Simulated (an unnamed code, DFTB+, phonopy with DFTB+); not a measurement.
## TiPbSe3 (Pm-3m): a ladder of cost for phonons

Wanted: phonons of TiPbSe3 (Pm-3m) from tight binding beside DFT, with their cost.

Calculated with the unnamed code; DFT LDA, scalar-relativistic, plane waves, PAW (first level).

The structure was built from a prototype and need not be the compound's stable phase.

## Step 1: The structure

Symmetry: Pm-3m, No. 221, cubic system. Conventional cell: a = 4.482 Å, b = 4.482 Å, c = 4.482 Å, α = 90.00°, β = 90.00°, γ = 90.00°. Ti has 6 Se at 2.24 Å nearest. Nearest to Pb lie 12 Se at 3.17 Å. Nearest to Se lie 2 Ti at 2.24 Å and 4 Pb at 3.17 Å. Farther neighbours and most contacts between anions are not listed.

## Step 2: A probe with smearing

A cheap run with smearing and empty bands tells whether the crystal has a gap, which sets the smearing width and the k meshes later on.

input.yaml reads:

```yaml
crystal:
  lattice:
    - [4.48169, 0.0, 0.0]
    - [0.0, 4.48169, 0.0]
    - [0.0, 0.0, 4.48169]
  atoms:
    - { symbol: Ti, position: [0.5, 0.5, 0.5] }
    - { symbol: Pb, position: [0.0, 0.0, 0.0] }
    - { symbol: Se, position: [0.0, 0.5, 0.5] }
    - { symbol: Se, position: [0.5, 0.0, 0.5] }
    - { symbol: Se, position: [0.5, 0.5, 0.0] }
kpoints:
  mp_grid: { grid: [4, 4, 4] }
hamiltonian:
  xc: lda
scf:
  occupations: { method: gaussian, width: 0.1 }
output:
  forces: true
  stress: true
  eigenvalues: true
```

Run with:

```
> dft run input.yaml --threads 2 --pin off --max-ram 5120MiB --backend cpu --events-out ev --progress --plain --runs-dir out
```

Numbers of over 12 decimals in the logs are rounded to 6 here.

The program printed:

```text
Engine: dft, x86_64-unknown-linux-gnu
Pseudopotentials: kind: paw
Pseudopotential: Ti, paw, valence charge 12, recommended cutoff 420 eV (normal), Ti.paw
Pseudopotential: Pb, paw, valence charge 14, recommended cutoff 420 eV (normal), Pb.paw
Pseudopotential: Se, paw, valence charge 16, recommended cutoff 420 eV (normal), Se.paw
Functional definition: SPW92
  exchange = slater_x
  correlation = pw_c
Crystal: 5 atoms, lattice volume = 90.017 Å³
Basis set: ecut = 420 eV, 1791 PW (Γ)
Bands: 45, of which v1, the nominal top of the filled ones, is band 37 counted from 1 (36 counted from 0)
Symmetry: 48 space group operations
Space group: Pm-3m (ITA 221), of the structure as read, at distance tolerance 4.5e-5 Å
k-points: 10 of 64
Non-local potential: Ti, projectors of the file, l = 0: 3, l = 1: 2, l = 2: 3, l = 3: 1
Non-local potential: Pb, projectors of the file, l = 0: 2, l = 1: 2, l = 2: 2, l = 3: 2
[...]
--- Forces (eV/Å), atoms counted from 1 ---
  atom   1  Ti     0.00000000    -0.00000000     0.00000000
  atom   2  Pb    -0.00000000    -0.00000000    -0.00000000
  atom   3  Se     0.00000000    -0.00000000     0.00000000
  atom   4  Se    -0.00000000    -0.00000000     0.00000000
  atom   5  Se     0.00000000    -0.00000000    -0.00000000
  max |Σ_I F_I| component: 6.14e-29 eV/Å
--- Stress (GPa, compression-positive) ---
       34.330109      -0.000000       0.000000
       -0.000000      34.330109       0.000000
        0.000000       0.000000      34.330109
  P = ⅓ Tr σ = 34.3301 GPa (343.301 kbar)
--- Band table (eV; the first three rows and the last of 10) ---
  k-point 0: bands = [... 33 lower, 12.6041, 13.7598, 13.7598, 13.7598, 13.9957, 13.9957, 13.9957, 16.3047, ... 3 higher]
  k-point 1: bands = [... 33 lower, 12.0795, 12.6118, 13.7531, 13.7531, 13.7890, 15.4772, 15.4772, 16.2113, ... 3 higher]
  k-point 2: bands = [... 33 lower, 11.6646, 13.3228, 13.8188, 14.0509, 14.0509, 14.5016, 15.9335, 15.9335, ... 3 higher]
  k-point 9: bands = [... 33 lower, 10.0011, 15.0723, 15.0723, 15.0723, 15.7043, 15.7043, 15.7043, 20.5881, ... 3 higher]
[key lines of the parts left out:]
SCF converged after 7 iterations
Free energy (F): -30203.217749 eV
Fermi energy:    14.236844 eV
```

Run time: 1.1 s. Hardware: 2 threads of Intel Xeon Platinum 8488C (Sapphire Rapids), shared host; peak memory 0.45 GiB.

Numbers from this step:

* pressure: 34.33 GPa
* volume per atom: 18.00 Å³
* gap on the k-mesh: 0 eV

No gap opens on this mesh, so smearing is kept; the start stands at 34 GPa.

## Step 3: Rough relaxation

The start is far from rest, so a first relaxation with loose thresholds takes it most of the way.

Changes to input.yaml since step 2:

```diff
@@ -21 +21,6 @@
   eigenvalues: true
+relax:
+  adjacent_minimum: "off"
+  f_tol: 0.05
+  max_steps: 80
+  cell: { stress_tol: 0.5 }
```

The program printed:

```text
[...]
Crystal: 5 atoms, lattice volume = 90.017 Å³
Basis set: ecut = 420 eV, 1791 PW (Γ)
Bands: 45, of which v1, the nominal top of the filled ones, is band 37 counted from 1 (36 counted from 0)
Symmetry: 48 space group operations
[...]
k-points: 10 of 64
[...]
SCF iter   1: F=—  HF=-30203.247210 eV  |F-HF|=—  |Δ(HF+E_count)|=         —  Δρ=7.45e-3  dr2=8.35e-2  ethr=1.77e-3  ⟨swp⟩=6.5  Hψ=1690  notcnv=0  defer=1
[...]
SCF iter   7: F=-30203.217749 eV  HF=-30203.217749 eV  |F-HF|=6.49e-9  |Δ(HF+E_count)|=   3.86e-8  Δρ=2.29e-6  dr2=8.94e-9  ethr=1.35e-10  ⟨swp⟩=9.7  Hψ=2073  notcnv=0
SCF 1 converged in 7 iterations: F = -30203.217749 eV  dr2 = 8.94e-9
[...]
P = ⅓ Tr σ = 0.0617 GPa (0.617 kbar)
--- Band table (eV; the first three rows and the last of 10) ---
  k-point 0: bands = [... 33 lower, 8.7428, 9.3456, 9.3456, 9.3456, 9.8737, 9.8737, 9.8737, 11.3781, ... 4 higher]
  k-point 1: bands = [... 33 lower, 8.3759, 8.3966, 9.2953, 9.2953, 9.8937, 10.9349, 10.9349, 11.3983, ... 4 higher]
  k-point 2: bands = [... 33 lower, 8.1075, 8.6253, 9.4998, 9.4998, 9.9139, 10.2668, 11.2764, 11.2764, ... 4 higher]
  k-point 9: bands = [... 33 lower, 6.4661, 10.4223, 10.4223, 10.4223, 11.1133, 11.1133, 11.1133, 14.4560, ... 4 higher]
--- Relaxed structure (4 steps of the walk, 4 accepted, 1 SCFs on fresh bases) ---
  F+E_penalty+E_count = -30205.45321038 eV   max|allowed force component| = 3.524e-30 eV/Å   (the final SCF, on the basis selected at the relaxed cell)
  cell:  # Å, volume = 116.0131 Å³
    - [4.877182, 0, 0]
    - [0, 4.877182, 0]
    - [0, 0, 4.877182]
  atoms:
    - { symbol: Ti, position: [0.5, 0.5, 0.5] }
    - { symbol: Pb, position: [0, 0, 0] }
    - { symbol: Se, position: [0, 0.5, 0.5] }
    - { symbol: Se, position: [0.5, 0, 0.5] }
    - { symbol: Se, position: [0.5, 0.5, 0] }
[key lines of the parts left out:]
SCF converged after 6 iterations
Free energy (F): -30205.453210 eV
Fermi energy:    10.074925 eV
```

Elapsed: 6.6 s, on 2 threads; peak memory 0.5 GiB.

Step by step:

```csv
step,energy less that of the first step (eV),largest force component (eV/Å),pressure (GPa),volume (Å³)
1,0.0000,0.0000,34.33,90.02
2,-1.8450,0.0000,11.07,103.83
3,-2.1861,0.0000,2.90,112.00
4,-2.2183,0.0000,-0.17,116.01
5*,-2.2355,0.0000,0.06,116.01
```

Relaxation steps marked * repeat the geometry before them on a plane-wave basis chosen anew for their cell, so energy and pressure can jump there.

The run keeps the 48 symmetry operations that it works with, so distortions that break them were not tested.

```csv
"conventional cell, symmetrised",before,after,change
a (Å),4.482,4.877,+8.8 %
b (Å),4.482,4.877,+8.8 %
c (Å),4.482,4.877,+8.8 %
volume (Å³/atom),18.00,23.20,+28.9 %
```

Final coordinates:

```xyz
5
Lattice="4.8772 0.0000 0.0000 0.0000 4.8772 0.0000 0.0000 0.0000 4.8772" Properties=species:S:1:pos:R:3 pbc="T T T"
Ti    2.4386    2.4386    2.4386
Pb    0.0000    0.0000    0.0000
Se    0.0000    2.4386    2.4386
Se    2.4386    0.0000    2.4386
Se    2.4386    2.4386    0.0000
```

Numbers from this step:

```yaml
pressure: 0.06165 GPa
volume_per_atom: 23.20 Å³
```

## Step 4: Relaxation

Harmonic phonons need atoms free of forces, and the cell at zero pressure is wanted, so the reference level first brings cell and atoms to rest.

input.yaml, the sections that differ from step 3:

```yaml
crystal:
  lattice:
    - [4.877182416, 0.0, 0.0]
    - [0.0, 4.877182416, 0.0]
    - [0.0, 0.0, 4.877182416]
  atoms:
    - { symbol: Ti, position: [0.5, 0.5, 0.5] }
    - { symbol: Pb, position: [0.0, 0.0, 0.0] }
    - { symbol: Se, position: [0.0, 0.5, 0.5] }
    - { symbol: Se, position: [0.5, 0.0, 0.5] }
    - { symbol: Se, position: [0.5, 0.5, 0.0] }
kpoints:
  mp_grid: { grid: [6, 6, 6] }
relax:
  adjacent_minimum: "off"
  f_tol: 0.005
  max_steps: 80
  cell: { stress_tol: 0.05 }
# hamiltonian, scf, output: as in step 3
```

The program printed:

```text
[...]
Crystal: 5 atoms, lattice volume = 116.013 Å³
Basis set: ecut = 420 eV, 2301 PW (Γ)
Bands: 45, of which v1, the nominal top of the filled ones, is band 37 counted from 1 (36 counted from 0)
Symmetry: 48 space group operations
[...]
k-points: 20 of 216
[...]
SCF iter   1: F=—  HF=-30205.413304 eV  |F-HF|=—  |Δ(HF+E_count)|=         —  Δρ=5.97e-3  dr2=3.00e-2  ethr=1.77e-3  ⟨swp⟩=7.0  Hψ=3329  notcnv=0
[...]
SCF iter   6: F=-30205.406925 eV  HF=-30205.406925 eV  |F-HF|=5.61e-8  |Δ(HF+E_count)|=   2.78e-7  Δρ=7.09e-6  dr2=7.01e-8  ethr=1.35e-10  ⟨swp⟩=7.2  Hψ=4438  notcnv=0
SCF 1 converged in 6 iterations: F = -30205.406925 eV  dr2 = 7.01e-8
[...]
relax step   1: F+E_penalty+E_count = -30205.40692469 eV  Δ(F+E_penalty+E_count) = +0.000e0 eV  max|allowed force component| = 2.513e-28 eV/Å  Δτ_max = 0.0000 Å  P = +0.367 GPa  Ω = 116.013 Å³  (6 SCF iters, dr2 threshold 1.00e-7 eV, accepted)
[...]
relax step   2: F+E_penalty+E_count = -30205.40740874 eV  Δ(F+E_penalty+E_count) = -4.840e-4 eV  max|allowed force component| = 7.981e-30 eV/Å  Δτ_max = 0.0000 Å  P = -0.055 GPa  Ω = 116.641 Å³  energy of the carried Pulay correction = -1.231e-4 eV  (6 SCF iters, dr2 threshold 3.37e-7 eV, accepted)
[...]
relax step   4: F+E_penalty+E_count = -30205.40754641 eV  Δ(F+E_penalty+E_count) = -1.071e-4 eV  max|allowed force component| = 9.092e-30 eV/Å  Δτ_max = 0.0000 Å  P = -0.000 GPa  Ω = 116.558 Å³  stress off target by 6.94e-6 GPa  SCF on the basis re-selected at this cell (its energy is not comparable with the rows above)  (8 SCF iters)
[...]
SCF converged after 8 iterations
Free energy (F): -30205.407546 eV
[...]
Internal energy: -30205.403930 eV  (E = F + TS)
E sigma→0 (E₀):  -30205.405738 eV
Entropy (-TS):   -0.003616 eV (-0.723 meV/atom)
Fermi energy:    10.091945 eV
[...]
--- Stress (GPa, compression-positive) ---
       -0.000007       0.000000      -0.000000
        0.000000      -0.000007       0.000000
       -0.000000       0.000000      -0.000007
  P = ⅓ Tr σ = -0.0000 GPa (-0.000 kbar)
--- Band table (eV; the first three rows and the last of 20) ---
  k-point 0: bands = [... 33 lower, 8.6976, 9.2630, 9.2630, 9.2630, 9.6894, 9.6894, 9.6894, 11.1645, ... 4 higher]
  k-point 1: bands = [... 33 lower, 8.5174, 8.6067, 9.1556, 9.1556, 9.6987, 10.3896, 10.3896, 11.1751, ... 4 higher]
  k-point 2: bands = [... 33 lower, 8.2059, 8.2689, 9.3142, 9.3142, 9.7175, 10.9361, 11.0021, 11.0021, ... 4 higher]
  k-point 19: bands = [... 33 lower, 6.3353, 10.3685, 10.3685, 10.3685, 10.9305, 10.9305, 10.9305, 14.3560, ... 4 higher]
--- Relaxed structure (3 steps of the walk, 3 accepted, 1 SCFs on fresh bases) ---
[...]
cell:  # Å, volume = 116.5584 Å³
    - [4.884812, 0, 0]
    - [0, 4.884812, 0.0]
    - [0, 0.0, 4.884812]
  atoms:
    - { symbol: Ti, position: [0.5, 0.5, 0.5] }
    - { symbol: Pb, position: [0, 0, 0] }
    - { symbol: Se, position: [0, 0.5, 0.5] }
    - { symbol: Se, position: [0.5, 0, 0.5] }
    - { symbol: Se, position: [0.5, 0.5, 0] }
```

Elapsed: 11 s, on 2 threads; peak memory 0.53 GiB; 20 s of CPU time.

Relaxation path:

```csv
step,energy less that of the first step (eV),largest force component (eV/Å),pressure (GPa),volume (Å³)
1,0.0000,0.0000,0.37,116.01
2,-0.0005,0.0000,-0.06,116.64
3,-0.0005,0.0000,0.00,116.56
4*,-0.0006,0.0000,0.00,116.56
```

Relaxation steps marked * repeat the geometry before them on a plane-wave basis chosen anew for their cell, so energy and pressure can jump there.

The run keeps the 48 symmetry operations that it works with, so distortions that break them were not tested.

```csv
"conventional cell, symmetrised",before,after,change
a (Å),4.877,4.885,+0.2 %
b (Å),4.877,4.885,+0.2 %
c (Å),4.877,4.885,+0.2 %
volume (Å³/atom),23.20,23.31,+0.5 %
```

The relaxed structure:

```cif
data_structure
_symmetry_space_group_name_H-M 'P 1'
_symmetry_Int_Tables_number 1
_cell_length_a 4.8848
_cell_length_b 4.8848
_cell_length_c 4.8848
_cell_angle_alpha 90.000
_cell_angle_beta 90.000
_cell_angle_gamma 90.000
_cell_volume 116.56
loop_
_atom_site_label
_atom_site_type_symbol
_atom_site_fract_x
_atom_site_fract_y
_atom_site_fract_z
_atom_site_occupancy
Ti1 Ti 0.50000 0.50000 0.50000 1
Pb2 Pb 0.00000 0.00000 0.00000 1
Se3 Se 0.00000 0.50000 0.50000 1
Se4 Se 0.50000 0.00000 0.50000 1
Se5 Se 0.50000 0.50000 0.00000 1
```

Numbers from this step:

```
pressure        : -6.94e-6 GPa
volume per atom : 23.31 Å³
```

## Step 5: Tight relaxation

Linear response wants forces and stress near zero, so the relaxation is tightened. Mesh or smearing change with it, which can move the cell a little.

input.yaml reads:

```yaml
crystal:
  lattice:
    - [4.8848117869, 0.0, 0.0]
    - [0.0, 4.8848117869, 0.0]
    - [0.0, 0.0, 4.8848117869]
  atoms:
    - { symbol: Ti, position: [0.5, 0.5, 0.5] }
    - { symbol: Pb, position: [0.0, 0.0, 0.0] }
    - { symbol: Se, position: [0.0, 0.5, 0.5] }
    - { symbol: Se, position: [0.5, 0.0, 0.5] }
    - { symbol: Se, position: [0.5, 0.5, 0.0] }
kpoints:
  mp_grid: { grid: [6, 6, 6] }
hamiltonian:
  xc: lda
scf:
  occupations: { method: methfessel_paxton, width: 0.15 }
output:
  forces: true
  stress: true
  eigenvalues: true
relax:
  adjacent_minimum: "off"
  f_tol: 0.001
  max_steps: 60
  cell: { stress_tol: 0.01 }
```

The program printed:

```text
[...]
Crystal: 5 atoms, lattice volume = 116.558 Å³
Basis set: ecut = 420 eV, 2301 PW (Γ)
Bands: 45, of which v1, the nominal top of the filled ones, is band 37 counted from 1 (36 counted from 0)
Symmetry: 48 space group operations
[...]
k-points: 20 of 216
[...]
SCF iter   1: F=—  HF=-30205.411246 eV  |F-HF|=—  |Δ(HF+E_count)|=         —  Δρ=6.10e-3  dr2=3.30e-2  ethr=1.77e-3  ⟨swp⟩=6.8  Hψ=3320  notcnv=0
[...]
SCF iter   6: F=-30205.404186 eV  HF=-30205.404186 eV  |F-HF|=6.29e-8  |Δ(HF+E_count)|=   1.84e-7  S|Δr|=    0.00e0  Δρ=7.94e-6  dr2=8.90e-8  ethr=1.35e-10  ⟨swp⟩=7.5  Hψ=4538  notcnv=0
SCF 1 converged in 6 iterations: F = -30205.404186 eV  dr2 = 8.90e-8
[...]
relax step   1: F+E_penalty+E_count = -30205.40418599 eV  Δ(F+E_penalty+E_count) = +0.000e0 eV  max|allowed force component| = 4.706e-29 eV/Å  Δτ_max = 0.0000 Å  P = -0.004 GPa  Ω = 116.558 Å³  (6 SCF iters, dr2 threshold 1.00e-7 eV, accepted)
[...]
eigensolver tolerance schedule: the retry pair's looser diagonalisation over-reported the residual by 1865.08 of it (diagonalisation noise at 0.16 of the residual, at the tolerance the schedule requests for it); recorded, not acted on — ethr = c·dr2/N_el stays at c = 1.0e-1
[...]
SCF 2 converged in 6 iterations: F = -30205.404186 eV  dr2 = 1.05e-12
[...]
relax step   2: F+E_penalty+E_count = -30205.40418604 eV  Δ(F+E_penalty+E_count) = -4.542e-8 eV  max|allowed force component| = 3.930e-29 eV/Å  Δτ_max = 0.0000 Å  P = -0.004 GPa  Ω = 116.558 Å³  stress off target by 3.76e-3 GPa  SCF on the basis re-selected at this cell (its energy is not comparable with the rows above)  (6 SCF iters)
[...]
SCF converged after 6 iterations
Stability not checked: this state was not tested for a lower state beside it, because cold or Methfessel-Paxton smearing, or corrected tetrahedra, fill the levels in a way that the test cannot read (fill_not_monotonic; see scf.lower_state_search)
Free energy (F): -30205.404186 eV
[...]
Internal energy: -30205.410518 eV  (E = F + TS)
E sigma→0 (E₀):  -30205.405769 eV
Entropy (-TS):   0.006332 eV (1.266 meV/atom)
Fermi energy:    10.098805 eV
Step filling:    the computed levels leave a gap of 0.1629 eV = 1.1 smearing widths at the electron count; against every level under it full and every level over it empty, smearing changes F+E_penalty+E_count by +2.342 meV and its σ→0 estimate by +0.759 meV
[...]
--- Stress (GPa, compression-positive) ---
       -0.003763       0.000000       0.000000
        0.000000      -0.003763       0.000000
        0.000000       0.000000      -0.003763
  P = ⅓ Tr σ = -0.0038 GPa (-0.038 kbar)
--- Band table (eV; the first three rows and the last of 20) ---
  k-point 0: bands = [... 33 lower, 8.7002, 9.2640, 9.2640, 9.2640, 9.6856, 9.6856, 9.6856, 11.1599, ... 4 higher]
  k-point 1: bands = [... 33 lower, 8.5199, 8.6072, 9.1570, 9.1570, 9.6949, 10.3866, 10.3866, 11.1705, ... 4 higher]
  k-point 2: bands = [... 33 lower, 8.2082, 8.2700, 9.3161, 9.3161, 9.7137, 10.9348, 10.9984, 10.9984, ... 4 higher]
  k-point 19: bands = [... 33 lower, 6.3342, 10.3714, 10.3714, 10.3714, 10.9260, 10.9260, 10.9260, 14.3546, ... 4 higher]
--- Relaxed structure (1 steps of the walk, 1 accepted, 1 SCFs on fresh bases) ---
[...]
cell:  # Å, volume = 116.5584 Å³
    - [4.8848117869, 0.0, 0.0]
    - [0.0, 4.8848117869, 0.0]
    - [0.0, 0.0, 4.8848117869]
  atoms:
    - { symbol: Ti, position: [0.5, 0.5, 0.5] }
    - { symbol: Pb, position: [0.0, 0.0, 0.0] }
    - { symbol: Se, position: [0.0, 0.5, 0.5] }
    - { symbol: Se, position: [0.5, 0.0, 0.5] }
    - { symbol: Se, position: [0.5, 0.5, 0.0] }
```

It took 5.1 s on 2 threads; peak memory 0.52 GiB.

Little changed from the start: no atom moved by 0.005 Å and no cell edge by 0.1 %.

Worked out from the results:

- pressure: -0.003763 GPa

The pressure is down to 0.004 GPa, small enough for phonons.

[end of part 1 of 3]

[Host names and launcher messages were left out of these logs when they were recorded.]

[Logs are printed without paths, hosts, clocks, repeated set-up lines and the standing remarks that a program may print on its own settings, such as how far it seeks lower states.]

[Hosts, paths, dates, database ids (printed as entryN), source tags and the programs' standing remarks are cut or masked in the printed files.]
